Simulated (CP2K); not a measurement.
**Inner-shell spectrum of chloropyrazine**

Wanted: line positions and strengths at the C K edge of chloropyrazine.

Calculated with CP2K 2026.2; linear-response TDDFT with core-valence separation, all-electron GAPW.

This is a report of a sequence of runs, with most program output left out.

### 1. Set-up

Bond lengths: Cl1–C2 1.711 Å, C2–C3 1.386 Å, C3–N4 1.357 Å, N4–C5 1.354 Å, C5–C6 1.387 Å, C2–N7 1.351 Å, C6–N7 1.353 Å, C3–H8 1.084 Å, C5–H9 1.085 Å, C6–H10 1.084 Å. Angles: Cl1–C2–C3 121.9°, Cl1–C2–N7 115.4°, C3–C2–N7 122.8°, C2–C3–N4 122.3°, C2–C3–H8 121.8°, N4–C3–H8 115.9°, C3–N4–C5 115.0°, N4–C5–C6 122.4°, N4–C5–H9 116.1°, C6–C5–H9 121.5°, C5–C6–N7 122.7°, C5–C6–H10 121.4°, N7–C6–H10 115.9°, C2–N7–C6 114.9°.

### 2. Relaxing the start structure

The start structure is a rough guess, built from the bonding pattern.

Input file run.inp:

```
&GLOBAL
  PROJECT mol
  RUN_TYPE GEO_OPT
  PRINT_LEVEL LOW
  PREFERRED_DIAG_LIBRARY SCALAPACK
&END GLOBAL
&MOTION
  &GEO_OPT
    OPTIMIZER BFGS
    MAX_ITER 60
    MAX_FORCE 6.0E-4
    MAX_DR 6.0E-3
    RMS_DR 3.0E-3
  &END GEO_OPT
&END MOTION
&FORCE_EVAL
  &DFT
    BASIS_SET_FILE_NAME BASIS_MOLOPT_UZH
    POTENTIAL_FILE_NAME POTENTIAL_UZH
    CHARGE 0
    &MGRID
      CUTOFF 320
      REL_CUTOFF 40
    &END MGRID
    &SCF
      EPS_SCF 1.0E-6
      MAX_SCF 60
    &END SCF
    &XC
      &XC_FUNCTIONAL PBE
      &END XC_FUNCTIONAL
    &END XC
  &END DFT
  &SUBSYS
    &CELL
      ABC 12 12 12
      PERIODIC XYZ
    &END CELL
    &TOPOLOGY
      &CENTER_COORDINATES
      &END CENTER_COORDINATES
    &END TOPOLOGY
    &COORD
      Cl    2.531200   -1.577100   -0.043900
      C     1.084300   -0.663700   -0.017300
      C     1.090200    0.711200    0.155400
      N    -0.051700    1.444600    0.177900
      C    -1.192100    0.733000    0.019500
      C    -1.191000   -0.643500   -0.153000
      N    -0.053000   -1.375600   -0.175700
      H     2.011800    1.267100    0.281100
      H    -2.115200    1.302100    0.034700
      H    -2.114500   -1.198000   -0.278700
    &END COORD
    &KIND Cl
      BASIS_SET TZV2P-MOLOPT-PBE-GTH-q7
      POTENTIAL GTH-PBE-q7
    &END KIND
    &KIND C
      BASIS_SET TZV2P-MOLOPT-PBE-GTH-q4
      POTENTIAL GTH-PBE-q4
    &END KIND
    &KIND N
      BASIS_SET TZV2P-MOLOPT-PBE-GTH-q5
      POTENTIAL GTH-PBE-q5
    &END KIND
    &KIND H
      BASIS_SET TZV2P-MOLOPT-PBE-GTH-q1
      POTENTIAL GTH-PBE-q1
    &END KIND
  &END SUBSYS
&END FORCE_EVAL
```

Command:

```console
> OMP_NUM_THREADS=2 cp2k.psmp -i run.inp -o run.out
```

It took 3.8 min on 2 threads of Arm Neoverse V2, shared host; peak memory 1 GiB; 6.6 min of CPU time.

The optimisation converged. Bond lengths (Å): Cl1–C2 1.746, C2–C3 1.404, C2–N7 1.325, C3–N4 1.337, N4–C5 1.345, C5–C6 1.394, C6–N7 1.346, C–H 1.091.

### 3. C K edge, PBEh(45%), aug-pc-1

One atom of each bonding pattern is excited: C2 (bonded to C, Cl and N), C3 (bonded to C, N and H), C5 (bonded to C, N and H) and C6 (bonded to C, N and H).

Input file run.inp:

```
&GLOBAL
  PROJECT mol
  RUN_TYPE ENERGY
  PRINT_LEVEL LOW
  PREFERRED_DIAG_LIBRARY SCALAPACK
&END GLOBAL
&FORCE_EVAL
  &DFT
    BASIS_SET_FILE_NAME EMSL_BASIS_SETS
    POTENTIAL_FILE_NAME POTENTIAL
    AUTO_BASIS RI_XAS MEDIUM
    CHARGE 0
    &MGRID
      CUTOFF 300
      REL_CUTOFF 50
      NGRIDS 5
    &END MGRID
    &QS
      METHOD GAPW
    &END QS
    &POISSON
      PERIODIC NONE
      PSOLVER WAVELET
    &END POISSON
    &SCF
      SCF_GUESS ATOMIC
      EPS_SCF 1.0E-07
      MAX_SCF 60
    &END SCF
    &XC
      &XC_FUNCTIONAL
        &HYB_GGA_XC_PBEH
          _BETA 0.45
        &END HYB_GGA_XC_PBEH
      &END XC_FUNCTIONAL
      &HF
        FRACTION 0.45
        &MEMORY
          MAX_MEMORY 4800
        &END MEMORY
      &END HF
    &END XC
    &XAS_TDP
      &DONOR_STATES
        DEFINE_EXCITED BY_INDEX
        ATOM_LIST 2 3 5 6
        STATE_TYPES 1s 1s 1s 1s
        N_SEARCH 11
        LOCALIZE
      &END DONOR_STATES
      TAMM_DANCOFF T
      N_EXCITED 30
      GRID C 150 200
      &KERNEL
        RI_REGION 3
        &XC_FUNCTIONAL
          &HYB_GGA_XC_PBEH
            _BETA 0.45
          &END HYB_GGA_XC_PBEH
        &END XC_FUNCTIONAL
        &EXACT_EXCHANGE
          FRACTION 0.45
        &END EXACT_EXCHANGE
      &END KERNEL
    &END XAS_TDP
    &LOCALIZE
    &END LOCALIZE
  &END DFT
  &SUBSYS
    &CELL
      ABC 13 13 13
      PERIODIC NONE
    &END CELL
    &TOPOLOGY
      &CENTER_COORDINATES
      &END CENTER_COORDINATES
    &END TOPOLOGY
    &COORD
      Cl    2.569827   -1.552264   -0.094721
      C     1.062366   -0.671891   -0.044250
      C     1.087397    0.714444    0.179012
      N    -0.049002    1.416217    0.230248
      C    -1.193619    0.732692    0.051661
      C    -1.197735   -0.642918   -0.176186
      N    -0.057819   -1.356766   -0.220551
      H     2.028829    1.250526    0.311992
      H    -2.122638    1.304502    0.092787
      H    -2.127605   -1.194542   -0.329992
    &END COORD
    &KIND Cl
      BASIS_SET aug-pc-1
      POTENTIAL ALL
    &END KIND
    &KIND C
      BASIS_SET aug-pc-1
      POTENTIAL ALL
    &END KIND
    &KIND N
      BASIS_SET aug-pc-1
      POTENTIAL ALL
    &END KIND
    &KIND H
      BASIS_SET aug-pc-1
      POTENTIAL ALL
    &END KIND
  &END SUBSYS
&END FORCE_EVAL
```

Elapsed: 80 s, on 2 threads; peak memory 2.1 GiB.

192 basis functions. The leading line of an atom is its first one with 35 % of the strongest within 2.5 eV of its lowest line over the strength cut. The first lines with a strength over 0.0015, states within 0.01 eV together:

```csv
atom,energy (eV),states,"strength, one atom"
"C2 (bonded to C, Cl and N)",282.73,1,0.0588
,284.50,1,0.0034
,284.83,1,0.0558
,288.50,1,0.0015
,288.66,1,0.0018
,289.19,1,0.0020
,289.72,1,0.0045
"C3 (bonded to C, N and H)",281.36,1,0.0542
,283.31,1,0.0036
,285.44,1,0.0162
,286.20,1,0.0024
,286.55,1,0.0028
,287.03,1,0.0034
,287.56,1,0.0019
"C5 (bonded to C, N and H)",281.39,1,0.0550
,282.94,1,0.0031
,285.24,1,0.0131
,286.36,1,0.0035
,286.74,1,0.0031
,287.10,1,0.0015
,287.38,1,0.0042
"C6 (bonded to C, N and H)",281.36,1,0.0561
,283.27,1,0.0030
,285.39,1,0.0132
,286.48,1,0.0038
,286.75,1,0.0040
,286.84,1,0.0033
,286.86,1,0.0049
```

On this uncorrected scale the thresholds (GW2X ionisation energy less its shift, from the run below) lie at C2 289.0, C3 287.7, C5 287.5 and C6 287.6 eV; lines above them are discretised continuum.

Broadened with Gaussians of full width 0.5 eV, alike atoms added (oscillator strength per eV; rows of zeros left out):

| E (eV) | sum | C2 | C3 | C5 |
| --- | --- | --- | --- | --- |
| 280.75 | 0.005 | 0.000 | 0.002 | 0.001 |
| 281.00 | 0.068 | 0.000 | 0.024 | 0.019 |
| 281.25 | 0.263 | 0.000 | 0.088 | 0.083 |
| 281.50 | 0.257 | 0.000 | 0.082 | 0.090 |
| 281.75 | 0.064 | 0.000 | 0.020 | 0.025 |
| 282.00 | 0.004 | 0.000 | 0.001 | 0.002 |
| 282.25 | 0.009 | 0.009 | 0.000 | 0.000 |
| 282.50 | 0.063 | 0.062 | 0.000 | 0.001 |
| 282.75 | 0.114 | 0.109 | 0.000 | 0.004 |
| 283.00 | 0.059 | 0.049 | 0.002 | 0.006 |
| 283.25 | 0.020 | 0.006 | 0.007 | 0.002 |
| 283.50 | 0.008 | 0.000 | 0.005 | 0.000 |
| 283.75 | 0.001 | 0.000 | 0.001 | 0.000 |
| 284.00 | 0.001 | 0.000 | 0.000 | 0.000 |
| 284.25 | 0.006 | 0.006 | 0.000 | 0.000 |
| 284.50 | 0.039 | 0.039 | 0.000 | 0.000 |
| 284.75 | 0.103 | 0.101 | 0.000 | 0.002 |
| 285.00 | 0.096 | 0.076 | 0.004 | 0.013 |
| 285.25 | 0.079 | 0.015 | 0.020 | 0.024 |
| 285.50 | 0.064 | 0.001 | 0.029 | 0.012 |
| 285.75 | 0.019 | 0.000 | 0.011 | 0.002 |
| 286.00 | 0.007 | 0.000 | 0.004 | 0.002 |
| 286.25 | 0.018 | 0.000 | 0.006 | 0.007 |
| 286.50 | 0.033 | 0.000 | 0.007 | 0.011 |
| 286.75 | 0.043 | 0.000 | 0.007 | 0.011 |
| 287.00 | 0.038 | 0.000 | 0.011 | 0.010 |
| 287.25 | 0.032 | 0.000 | 0.009 | 0.013 |
| 287.50 | 0.039 | 0.000 | 0.006 | 0.021 |
| 287.75 | 0.047 | 0.000 | 0.011 | 0.022 |
| 288.00 | 0.059 | 0.001 | 0.027 | 0.014 |
| 288.25 | 0.051 | 0.003 | 0.026 | 0.007 |
| 288.50 | 0.032 | 0.006 | 0.010 | 0.004 |
| 288.75 | 0.025 | 0.005 | 0.008 | 0.005 |
| 289.00 | 0.037 | 0.004 | 0.010 | 0.017 |
| 289.25 | 0.043 | 0.005 | 0.010 | 0.021 |
| 289.50 | 0.034 | 0.009 | 0.008 | 0.008 |
| 289.75 | 0.038 | 0.015 | 0.011 | 0.004 |
| 290.00 | 0.044 | 0.012 | 0.013 | 0.012 |
| 290.25 | 0.045 | 0.008 | 0.006 | 0.014 |
| 290.50 | 0.049 | 0.011 | 0.006 | 0.006 |
| 290.75 | 0.049 | 0.012 | 0.012 | 0.005 |

### 4. GW2X correction, C K edge

Changed: GW2X switched on. The orbitals of the earlier run with this functional and basis are copied in, so most of the SCF is skipped.

Changes to run.inp since step 3:

```diff
@@ -25,3 +25,3 @@
     &SCF
-      SCF_GUESS ATOMIC
+      SCF_GUESS RESTART
       EPS_SCF 1.0E-07
@@ -64,2 +64,4 @@
       &END KERNEL
+      &GW2X
+      &END GW2X
     &END XAS_TDP
```

Wall time 39 s (2 threads); peak memory 2.2 GiB.

The closing ENERGY line (-721.514 Ha) differs from the SCF total energy (-723.461 Ha); it is printed after the GW2X step and isn't used here.

Against PBEh(45%) in aug-pc-1, the leading lines move by +4.88 eV (C2, to 287.61), +5.33 eV (C3, to 286.69), +5.43 eV (C5, to 286.82) and +5.44 eV (C6, to 286.80).

```
atom  GW2X shift (eV)  core ionisation energy (eV)  leading line (eV)  term value (eV)
  C2             4.88                       293.86             287.61             6.25
  C3             5.32                       292.98             286.69             6.29
  C5             5.43                       292.89             286.82             6.07
  C6             5.44                       293.06             286.80             6.26
```

### 5. Another functional, C K edge

Changed: functional from PBEh(45%) to PBE0.

Changes to run.inp since step 3:

```diff
@@ -32,3 +32,2 @@
         &HYB_GGA_XC_PBEH
-          _BETA 0.45
         &END HYB_GGA_XC_PBEH
@@ -36,3 +35,3 @@
       &HF
-        FRACTION 0.45
+        FRACTION 0.25
         &MEMORY
@@ -57,3 +56,2 @@
           &HYB_GGA_XC_PBEH
-            _BETA 0.45
           &END HYB_GGA_XC_PBEH
@@ -61,3 +59,3 @@
         &EXACT_EXCHANGE
-          FRACTION 0.45
+          FRACTION 0.25
         &END EXACT_EXCHANGE
```

The job ended after 78 s (2 threads; peak memory 2.1 GiB; 2.3 min of CPU time).

Against PBEh(45%) in aug-pc-1, the leading lines move by -5.59 eV (C2, to 277.14), -5.58 eV (C3, to 275.78), -5.62 eV (C5, to 275.77) and -5.57 eV (C6, to 275.79); the strength of C2's goes from 0.0588 to 0.0358. The next line of C2 over the strength cut lies 0.78 eV higher, against 1.77.

### 6. GW2X on another functional, C K edge

Changed: functional from PBEh(45%) to PBE0 and GW2X switched on. The orbitals of the earlier run with this functional and basis are copied in, so most of the SCF is skipped.

Changes to run.inp since step 3:

```diff
@@ -25,3 +25,3 @@
     &SCF
-      SCF_GUESS ATOMIC
+      SCF_GUESS RESTART
       EPS_SCF 1.0E-07
@@ -32,3 +32,2 @@
         &HYB_GGA_XC_PBEH
-          _BETA 0.45
         &END HYB_GGA_XC_PBEH
@@ -36,3 +35,3 @@
       &HF
-        FRACTION 0.45
+        FRACTION 0.25
         &MEMORY
@@ -57,3 +56,2 @@
           &HYB_GGA_XC_PBEH
-            _BETA 0.45
           &END HYB_GGA_XC_PBEH
@@ -61,5 +59,7 @@
         &EXACT_EXCHANGE
-          FRACTION 0.45
+          FRACTION 0.25
         &END EXACT_EXCHANGE
       &END KERNEL
+      &GW2X
+      &END GW2X
     &END XAS_TDP
```

Elapsed: 36 s, on 2 threads; peak memory 2.2 GiB.

The closing ENERGY line (-721.500 Ha) differs from the SCF total energy (-723.429 Ha); it is printed after the GW2X step and isn't used here.

Against PBEh(45%) in aug-pc-1, the leading lines move by +6.48 eV (C2, to 289.21), +6.90 eV (C3, to 288.26), +6.98 eV (C5, to 288.37) and +7.03 eV (C6, to 288.39). The next line of C2 over the strength cut lies 0.78 eV higher, against 1.77.

```
atom  GW2X shift (eV)  core ionisation energy (eV)  leading line (eV)  term value (eV)
  C2            12.06                       293.57             289.21             4.36
  C3            12.49                       292.71             288.26             4.45
  C5            12.60                       292.63             288.37             4.26
  C6            12.61                       292.81             288.39             4.42
```

### 7. Another basis, C K edge

Changed: basis from aug-pc-1 to pc-1.

Changes to run.inp since step 3:

```diff
@@ -90,3 +90,3 @@
     &KIND Cl
-      BASIS_SET aug-pc-1
+      BASIS_SET pc-1
       POTENTIAL ALL
@@ -94,3 +94,3 @@
     &KIND C
-      BASIS_SET aug-pc-1
+      BASIS_SET pc-1
       POTENTIAL ALL
@@ -98,3 +98,3 @@
     &KIND N
-      BASIS_SET aug-pc-1
+      BASIS_SET pc-1
       POTENTIAL ALL
@@ -102,3 +102,3 @@
     &KIND H
-      BASIS_SET aug-pc-1
+      BASIS_SET pc-1
       POTENTIAL ALL
```

It took 45 s on 2 threads; peak memory 1.3 GiB.

Against PBEh(45%) in aug-pc-1, the leading lines move by -0.11 eV (C2, to 282.62), -0.06 eV (C3, to 281.30), -0.08 eV (C5, to 281.31) and -0.07 eV (C6, to 281.29).

```
                      atom  energy (eV)  states  strength, one atom
C2 (bonded to C, Cl and N)       282.62       1              0.0603
                                 284.39       1              0.0031
                                 284.78       1              0.0589
                                 289.46       1              0.0095
 C3 (bonded to C, N and H)       281.30       1              0.0555
                                 283.25       1              0.0033
                                 285.77       1              0.0207
                                 287.06       1              0.0078
 C5 (bonded to C, N and H)       281.31       1              0.0561
                                 282.88       1              0.0027
                                 285.95       1              0.0248
                                 287.30       1              0.0025
 C6 (bonded to C, N and H)       281.29       1              0.0571
                                 283.20       1              0.0027
                                 286.06       1              0.0237
                                 287.08       1              0.0125
```

### 8. A changed run, C K edge

In this try the input is made faulty on purpose, to show what that does.

Changes to run.inp since step 3:

```diff
@@ -27,3 +27,3 @@
       EPS_SCF 1.0E-07
-      MAX_SCF 60
+      MAX_SCF 3
     &END SCF
```

It took 21 s on 2 threads; peak memory 1.8 GiB.

The fault put into the input: the SCF is cut at three steps.

### 9. The C K edge level by level

```csv
level,exact exchange (%),C2 (eV),C3 (eV),C5 (eV),C6 (eV)
PBE0,25,277.14,275.78,275.77,275.79
PBEh(45%),45,282.73,281.36,281.39,281.36
PBE0 + GW2X,25,289.21,288.26,288.37,288.39
PBEh(45%) + GW2X,45,287.61,286.69,286.82,286.80
```

Leading lines.

### 10. Results

| Item | Value |
| --- | --- |
| C 1s ionisation energy, PBEh(45%) + GW2X | C2 293.86, C3 292.98, C5 292.89 and C6 293.06 eV |
| C K edge, leading lines, PBEh(45%) + GW2X | C2 287.61 eV, C3 286.69 eV, C5 286.82 eV and C6 286.80 eV |

In words: With GW2X the ionisation energy of C2 follows the functional less (293.57 and 293.86 eV) than the term value does (4.36 and 6.25 eV). At the C K edge the leading line of C2 moves from 277.1 eV (PBE0) to 282.7 eV (PBEh(45%)); with GW2X it lies at 289.2 eV (PBE0) and 287.6 eV (PBEh(45%)). At PBEh(45%) + GW2X the leading lines run from C3 (bonded to C, N and H) to C2 (bonded to C, Cl and N) over 0.92 eV. Lines are vertical, at one geometry, with no vibrational structure. GW2X ionisation energies and lines can be off by 1 to 2 eV either way, and a good line position may hide errors that cancel. These values hold no scalar relativity, about 0.1 eV for C 1s. Rydberg lines, and the discretised continuum above threshold, depend on the basis and the box.

[Logs are printed without paths, hosts, clocks, repeated set-up lines and the standing remarks that a program may print on its own settings, such as how far it seeks lower states.]

[Hosts, paths, dates, database ids (printed as entryN), source tags and the programs' standing remarks are cut or masked in the printed files.]
